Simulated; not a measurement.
# Calculated records

```xyz
4
Lattice="0.000 3.694 3.694 3.694 0.000 3.694 3.694 3.694 0.000" Properties=species:S:1:pos:R:3 pbc="T T T" subject="Lattice dynamics of LiY (built on the sites of a database entry of LiIn)" method="DFT PBEsol, scalar-relativistic, plane waves, PAW" program="unnamed code" settings_of_one_run="cutoff 420 eV, 12×12×12 k-mesh, 4×4×4 q-mesh, Methfessel-Paxton occupations, smearing width 0.2 eV, PAW set soft 2" cost="5 runs, 15 min in all on 4 threads of Arm Neoverse V1, shared host (the runs of this entry)" notes="The structure was built from a prototype and need not be the compound’s stable phase. The program’s warnings: phonon interpolation lacks quadrupole term and vibrations at or below zero. With no gap, or one that is small against the smearing, the frequencies hang on the k mesh and the smearing, most of all near Kohn anomalies. The starting cell was built on a prototype and not taken from a measurement, so the phase need not exist. These are harmonic frequencies at zero temperature: anharmonic shifts, linewidths and thermal expansion are left out." space_group_after_relaxation_within_0p01_a="Fd-3m" volume_per_atom="25.2 Å³" electronic_character="no gap on this mesh" highest_optical_mode_at_the_zone_centre_no_lo_to_term="302 cm⁻¹" lowest_optical_zone_centre_mode="105 cm⁻¹" lowest_mode_on_the_q_mesh_acoustic_modes_at_gamma_apart="-60.6 cm⁻¹" highest_frequency_on_the_path_or_at_a_solved_wavevector="302 cm⁻¹" imaginary_modes_on_the_4x4x4_q_mesh="yes"
Li    3.694    3.694    3.694
Li    5.541    5.541    5.541
Y     0.000    0.000    0.000
Y     1.847    1.847    1.847
```

[Logs are printed without paths, hosts, clocks, repeated set-up lines and the standing remarks that a program may print on its own settings, such as how far it seeks lower states.]

[Hosts, paths, dates, database ids (printed as entryN), source tags and the programs' standing remarks are cut or masked in the printed files.]
